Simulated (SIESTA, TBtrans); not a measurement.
# 2 layers of LiF(001) between Fe(100) leads (relaxed at zero bias, lead layers held): electron transport, part 2 of 4

Aim: how much does the transmission of 2 layers of LiF(001) between Fe(100) leads (relaxed at zero bias, lead layers held) hang on the level of theory, and what does each level cost? The current runs along the third cell vector; the first and last atoms are layers of the leads.

SIESTA 5.4.2 and TBtrans 5.4.2; PBE, numerical atomic orbitals (DZP), PseudoDojo norm-conserving files converted to PSML; other levels are named step by step (the session's first sound run).

So far. Step 2 (Relaxing the channel): The path lists 3 of the run's 4 geometries; the energy of the last one is missing from the table. From the first geometry to the last the energy changes by -0.0725 eV. Step 3 (The electrode): SIESTA lists orbital radii in bohr. The longest on the lead's atoms, 6.58 bohr, is 3.48 Å, so two such orbitals overlap up to 6.96 Å; the nearest atoms of layers two apart are 10.11 Å apart.

## Step 4: Self-consistent junction, 0 V, case PBE, DZP, periodic

This step: PBE, numerical atomic orbitals (DZP), PseudoDojo norm-conserving files converted to PSML; periodic run of the junction (SIESTA 5.4.2).

System of this step: 2 layers of LiF(001) between Fe(100) leads as built, then relaxed. The cell holds 20 atoms: 16 Fe, 2 F and 2 Li. Its edges and angles: a = 2.830 Å, b = 2.830 Å, c = 27.655 Å, α = 90.0°, β = 90.0°, γ = 90.0°. Regions: left electrode layer, 6 atoms (6 Fe); scattering region, 8 atoms (4 Fe, 2 F and 2 Li); right electrode layer, 6 atoms (6 Fe). The structure's axis is c.

The junction runs as a periodic cell, and its Hamiltonian is saved for the transmission.

DEV.fdf reads:

```
SystemLabel DEV
NumberOfAtoms 20
NumberOfSpecies 3
%block ChemicalSpeciesLabel
  1 26 Fe
  2 9 F
  3 3 Li
%endblock ChemicalSpeciesLabel
LatticeConstant 1.0 Ang
%block LatticeVectors
  2.830000 0.000000 0.000000
  0.000000 2.830000 0.000000
  0.000000 0.000000 27.655000
%endblock LatticeVectors
AtomicCoordinatesFormat Ang
%block AtomicCoordinatesAndAtomicSpecies
  0.000000 0.000000 0.707500 1
  1.415000 1.415000 2.122500 1
  0.000000 0.000000 3.537500 1
  1.415000 1.415000 4.952500 1
  0.000000 0.000000 6.367500 1
  1.415000 1.415000 7.782500 1
  0.000000 0.000000 9.214098 1
  1.415000 1.415000 10.563500 1
  1.415000 1.415000 12.849931 2
  0.000000 0.000000 12.790587 3
  0.000000 0.000000 14.805066 2
  1.415000 1.415000 14.864414 3
  0.000000 0.000000 17.091498 1
  1.415000 1.415000 18.440909 1
  0.000000 0.000000 19.872500 1
  1.415000 1.415000 21.287500 1
  0.000000 0.000000 22.702500 1
  1.415000 1.415000 24.117500 1
  0.000000 0.000000 25.532500 1
  1.415000 1.415000 26.947500 1
%endblock AtomicCoordinatesAndAtomicSpecies
%block DM.InitSpin
  1 2.50
  2 2.50
  3 2.50
  4 2.50
  5 2.50
  6 2.50
  7 2.50
  8 2.50
  13 2.50
  14 2.50
  15 2.50
  16 2.50
  17 2.50
  18 2.50
  19 2.50
  20 2.50
%endblock DM.InitSpin
XC.Functional GGA
XC.Authors PBE
PAO.BasisSize DZP
PAO.EnergyShift 0.01 Ry
PAO.SplitNorm 0.15
Mesh.Cutoff 300 Ry
ElectronicTemperature 300 K
Spin polarized
MaxSCFIterations 200
SCF.MustConverge true
SCF.DM.Tolerance 0.0001
SCF.H.Tolerance 0.001 eV
SCF.Mixer.Method Pulay
SCF.Mixer.Weight 0.05
SCF.Mixer.History 10
WriteMullikenPop 1
PAO.Polarization.NonPerturbative true
%block kgrid.MonkhorstPack
  10 0 0 0.0
  0 10 0 0.0
  0 0 2 0.0
%endblock kgrid.MonkhorstPack
%block TS.Elecs
  Left
  Right
%endblock TS.Elecs
%block TS.Elec.Left
  HS ELEC.TSHS
  DM-init bulk
  chemical-potential Left
  semi-inf-direction -A3
  electrode-position 1
  bulk true
  Eta 0.0001 eV
  Out-of-core true
  tbt.Out-of-core false
%endblock TS.Elec.Left
%block TS.Elec.Right
  HS ELEC.TSHS
  DM-init bulk
  chemical-potential Right
  semi-inf-direction +A3
  electrode-position end -1
  bulk true
  Eta 0.0001 eV
  Out-of-core true
  tbt.Out-of-core false
%endblock TS.Elec.Right
%block TS.ChemPots
  Left
  Right
%endblock TS.ChemPots
%block TS.ChemPot.Left
  mu V/2
  contour.eq
    begin
      C-Left
      T-Left
    end
%endblock TS.ChemPot.Left
%block TS.Contour.C-Left
  part circle
  from -110.0 eV + V/2 to -10 kT + V/2
  points 40
  method g-legendre
%endblock TS.Contour.C-Left
%block TS.Contour.T-Left
  part tail
  from prev to inf
  points 10
  method g-fermi
%endblock TS.Contour.T-Left
%block TS.ChemPot.Right
  mu -V/2
  contour.eq
    begin
      C-Right
      T-Right
    end
%endblock TS.ChemPot.Right
%block TS.Contour.C-Right
  part circle
  from -110.0 eV - V/2 to -10 kT - V/2
  points 40
  method g-legendre
%endblock TS.Contour.C-Right
%block TS.Contour.T-Right
  part tail
  from prev to inf
  points 10
  method g-fermi
%endblock TS.Contour.T-Right
TS.Elecs.Neglect.Principal true
TS.Contours.Eq.Pole 2.5 eV
%block TS.Contours.nEq
  neq
%endblock TS.Contours.nEq
%block TS.Contour.nEq.neq
  part line
  from -|V|/2 - 5 kT to |V|/2 + 5 kT
  delta 0.02 eV
  method mid-rule
%endblock TS.Contour.nEq.neq
Diag.ParallelOverK true
SaveElectrostaticPotential true
DM.UseSaveDM true
SolutionMethod diagon
TS.HS.Save true
```

Run with:

```console
$ OMP_NUM_THREADS=1 mpirun -n 4 siesta DEV.fdf > periodic.scf0.out
```

Output:

```text
[set-up: chosen lines alone; mixer, timer, moment and ruler lines and repeats of a warning are left out throughout]
                           *  WELCOME TO SIESTA  *
reinit: Reading from file DEV.fdf
reinit: System Label: DEV
Semicore shell(s) with  8 electrons included in the valence for Fe
Semicore shell(s) with  2 electrons included in the valence for Li
# WARNING: This information might be incomplete!
siesta: System type = bulk
initatomlists: Number of atoms, orbitals, and projectors:     20   342   330
redata: Spin configuration                          = collinear
redata: Mesh Cutoff                                 =   300.0000 Ry
redata: Max. number of SCF Iter                     =      200
Total number of electrons:   276.000000
siesta: k-grid: Number of k-points = 116
Attempting to read DM from file... Failed...
InitMesh: MESH = 30 x 30 x 300 = 270000
InitMesh: Mesh cutoff (required, used) =   300.000   310.579 Ry
[...]
iscf     Eharris(eV)        E_KS(eV)     FreeEng(eV)     dDmax    Ef(eV) dHmax(eV)
   scf:    1   -55897.525366   -56180.713358   -56180.755330  0.502658 -2.334956 67.789494
   scf:    2   -33537.208395   -49022.422835   -49022.487095  0.912512 -2.893871680.775963
   scf:    3   -54230.137701   -56120.204681   -56120.252749  0.875554 -2.842704114.392225
   scf:    4   -56173.170008   -56194.543867   -56194.591546  0.194657 -3.028731 61.653591
   scf:    5   -56296.585038   -56271.600736   -56271.651302  0.158908 -3.554426 20.355798
   scf:    6   -56291.417700   -56285.424492   -56285.469134  0.072787 -4.266797 10.081998
   scf:    7   -56250.376770   -56275.618940   -56275.660844  0.064057 -4.582673 32.570948
   scf:    8   -56289.015794   -56289.252354   -56289.296711  0.059310 -4.847170 11.736793
   scf:    9   -56288.950486   -56289.380233   -56289.420670  0.041749 -4.920473 13.030346
   scf:   10   -56290.634891   -56290.177198   -56290.218662  0.020547 -4.930103 10.671063
   scf:   11   -56292.265179   -56291.707649   -56291.753077  0.028274 -4.929032  2.877770
   scf:   12   -56291.865824   -56291.803346   -56291.848199  0.008010 -4.889979  1.749531
   scf:   13   -56291.842304   -56291.825992   -56291.870973  0.003982 -4.891747  1.201229
   scf:   14   -56291.846897   -56291.836878   -56291.881805  0.001115 -4.891178  0.971600
   scf:   15   -56292.058824   -56291.945125   -56291.987549  0.023191 -4.880766  0.645892
   scf:   16   -56291.973690   -56291.959482   -56292.001682  0.005350 -4.882025  0.520440
   scf:   17   -56291.968237   -56291.963849   -56292.005948  0.001675 -4.882963  0.483776
   scf:   18   -56291.975442   -56291.969639   -56292.011587  0.001944 -4.884560  0.456337
   scf:   19   -56291.972733   -56291.971382   -56292.013343  0.000528 -4.884278  0.351464
   scf:   20   -56291.991459   -56291.983224   -56292.024544  0.006453 -4.879788  0.248305
   scf:   21   -56291.985487   -56291.984733   -56292.025899  0.000661 -4.879433  0.060518
   scf:   22   -56291.986826   -56291.985885   -56292.026729  0.001279 -4.877855  0.125704
   scf:   23   -56291.986745   -56291.986351   -56292.027084  0.000543 -4.877619  0.061837
   scf:   24   -56291.986668   -56291.986522   -56292.027173  0.000234 -4.877314  0.090639
   scf:   25   -56291.987037   -56291.986787   -56292.027368  0.000297 -4.877002  0.073766
   scf:   26   -56291.988393   -56291.987575   -56292.027842  0.001420 -4.876388  0.056296
   scf:   27   -56291.987995   -56291.987794   -56292.027969  0.000474 -4.875594  0.039858
   scf:   28   -56291.988014   -56291.987907   -56292.028062  0.000300 -4.875355  0.020682
   scf:   29   -56291.988063   -56291.987984   -56292.028130  0.000407 -4.875145  0.020511
   scf:   30   -56291.988181   -56291.988082   -56292.028180  0.000312 -4.875145  0.011896
   scf:   31   -56291.988214   -56291.988148   -56292.028210  0.000213 -4.875184  0.009598
   scf:   32   -56291.988242   -56291.988195   -56292.028228  0.000121 -4.875255  0.008164
   scf:   33   -56291.988346   -56291.988270   -56292.028261  0.000293 -4.875278  0.008823
   scf:   34   -56291.988344   -56291.988307   -56292.028272  0.000142 -4.875155  0.007573
   scf:   35   -56291.988399   -56291.988353   -56292.028293  0.000314 -4.875125  0.006176
   scf:   36   -56291.988406   -56291.988379   -56292.028301  0.000100 -4.875129  0.006224
   scf:   37   -56291.988485   -56291.988432   -56292.028315  0.000229 -4.875061  0.005444
   scf:   38   -56291.988608   -56291.988518   -56292.028333  0.000368 -4.874974  0.003991
   scf:   39   -56291.988592   -56291.988555   -56292.028338  0.000138 -4.874893  0.003840
   scf:   40   -56291.988598   -56291.988576   -56292.028342  0.000159 -4.874818  0.002831
   scf:   41   -56291.988637   -56291.988606   -56292.028345  0.000140 -4.874760  0.002071
   scf:   42   -56291.988615   -56291.988611   -56292.028345  0.000038 -4.874744  0.001769
   scf:   43   -56291.988627   -56291.988619   -56292.028347  0.000091 -4.874756  0.001351
   scf:   44   -56291.988635   -56291.988627   -56292.028348  0.000076 -4.874757  0.000791
SCF Convergence by DM+H criterion
max |DM_out - DM_in|         :     0.0000762176
max |H_out - H_in|      (eV) :     0.0007909157
SCF cycle converged after 44 iterations
[...]
siesta: E_KS(eV) =           -56291.9886
[...]
Max    0.240092    constrained
[...]
siesta: Final energy (eV):
siesta:  Band Struct. =   -9852.841520
siesta:       Kinetic =   26276.268151
siesta:       Hartree =   36660.679229
siesta:         Edftu =       0.000000
siesta:       Eso     =       0.000000
siesta:    Ext. field =       0.000000
siesta:         Exch. =   -7703.295427
siesta:         Corr. =    -441.068231
siesta:     Bulk bias =       0.000000
siesta:   Exch.-corr. =   -8144.363658
siesta:  Ion-electron = -101210.954213
siesta:       Ion-ion =   -9873.618136
siesta:       Ekinion =       0.000000
siesta: D3 dispersion =       0.000000
siesta:         Total =  -56291.988627
siesta:         Fermi =      -4.874757
siesta: Atomic forces (eV/Ang):
siesta:      1   -0.000000   -0.000000   -0.054627
siesta:      2    0.000000   -0.000000    0.016160
siesta:      3   -0.000000   -0.000000   -0.043318
siesta:      4    0.000000   -0.000000   -0.022643
siesta:      5    0.000000   -0.000000   -0.170348
siesta:      6    0.000000   -0.000000   -0.240080
siesta:      7   -0.000000    0.000000    0.114545
siesta:      8    0.000000    0.000000   -0.046156
siesta:      9    0.000000    0.000000   -0.042615
siesta:     10   -0.000000   -0.000000   -0.057748
siesta:     11    0.000000   -0.000000    0.042760
siesta:     12    0.000000    0.000000    0.057629
siesta:     13    0.000000    0.000000    0.046220
siesta:     14    0.000000    0.000000   -0.114607
siesta:     15    0.000000    0.000000    0.240092
siesta:     16    0.000000   -0.000000    0.170329
siesta:     17   -0.000000    0.000000    0.022634
siesta:     18    0.000000   -0.000000    0.043325
siesta:     19    0.000000    0.000000   -0.016160
siesta:     20    0.000000    0.000000    0.054622
siesta: ----------------------------------------
siesta:    Tot    0.000000   -0.000000    0.000015
[...]
WARNING: BASIS_ENTHALPY and BASIS_HARRIS_ENTHALPY files are deprecated. They will be removed in future releases.
[...]
Mulliken Atomic Populations:
Atom #   charge [q] valence [e]      Sz [e]  Species
     1    -0.000315   16.000315    2.202164  Fe
     2    -0.000721   16.000721    2.218173  Fe
     3    -0.001198   16.001198    2.229568  Fe
     4     0.000364   15.999636    2.251841  Fe
     5    -0.005526   16.005526    2.287408  Fe
     6     0.022421   15.977579    2.435659  Fe
     7    -0.189705   16.189705    2.351551  Fe
     8     0.332499   15.667501    3.068656  Fe
     9    -0.343302    7.343302    0.024533  F
    10     0.185477    2.814523   -0.040283  Li
    11    -0.343303    7.343303    0.024533  F
    12     0.185475    2.814525   -0.040284  Li
    13     0.332513   15.667487    3.068668  Fe
    14    -0.189701   16.189701    2.351555  Fe
    15     0.022414   15.977586    2.435648  Fe
    16    -0.005529   16.005529    2.287407  Fe
    17     0.000363   15.999637    2.251840  Fe
    18    -0.001195   16.001195    2.229568  Fe
    19    -0.000718   16.000718    2.218172  Fe
    20    -0.000313   16.000313    2.202164  Fe
-------------------------------------------
 Total    -0.000000               38.058542
[...]
Job completed
Job completed
```

It took 8 min on 4 MPI ranks of Arm Neoverse V1, shared host; peak memory 1.1 GiB.

Numbers from this step:

```yaml
free_energy: -56292.0283 eV
fermi_energy: -4.875 eV
orbitals: 342
```

Mulliken moment by atom:

```
atom  Mulliken moment (μB)
 Fe1                  2.20
 Fe2                  2.22
 Fe3                  2.23
 Fe4                  2.25
 Fe5                  2.29
 Fe6                  2.44
 Fe7                  2.35
 Fe8                  3.07
  F9                  0.03
Li10                 -0.04
 F11                  0.03
Li12                 -0.04
Fe13                  3.07
Fe14                  2.35
Fe15                  2.44
Fe16                  2.29
Fe17                  2.25
Fe18                  2.23
Fe19                  2.22
Fe20                  2.20
```

This run is periodic; the leads' self-energies come in only at the next step.

(Continued in part 3 of 4.)

[Logs are printed without paths, hosts, clocks, repeated set-up lines and the standing remarks that a program may print on its own settings, such as how far it seeks lower states.]

[Hosts, paths, dates, database ids (printed as entryN), source tags and the programs' standing remarks are cut or masked in the printed files.]

[The hand estimate by Mott's formula is printed only where it lies within 25 % of the full integral.]
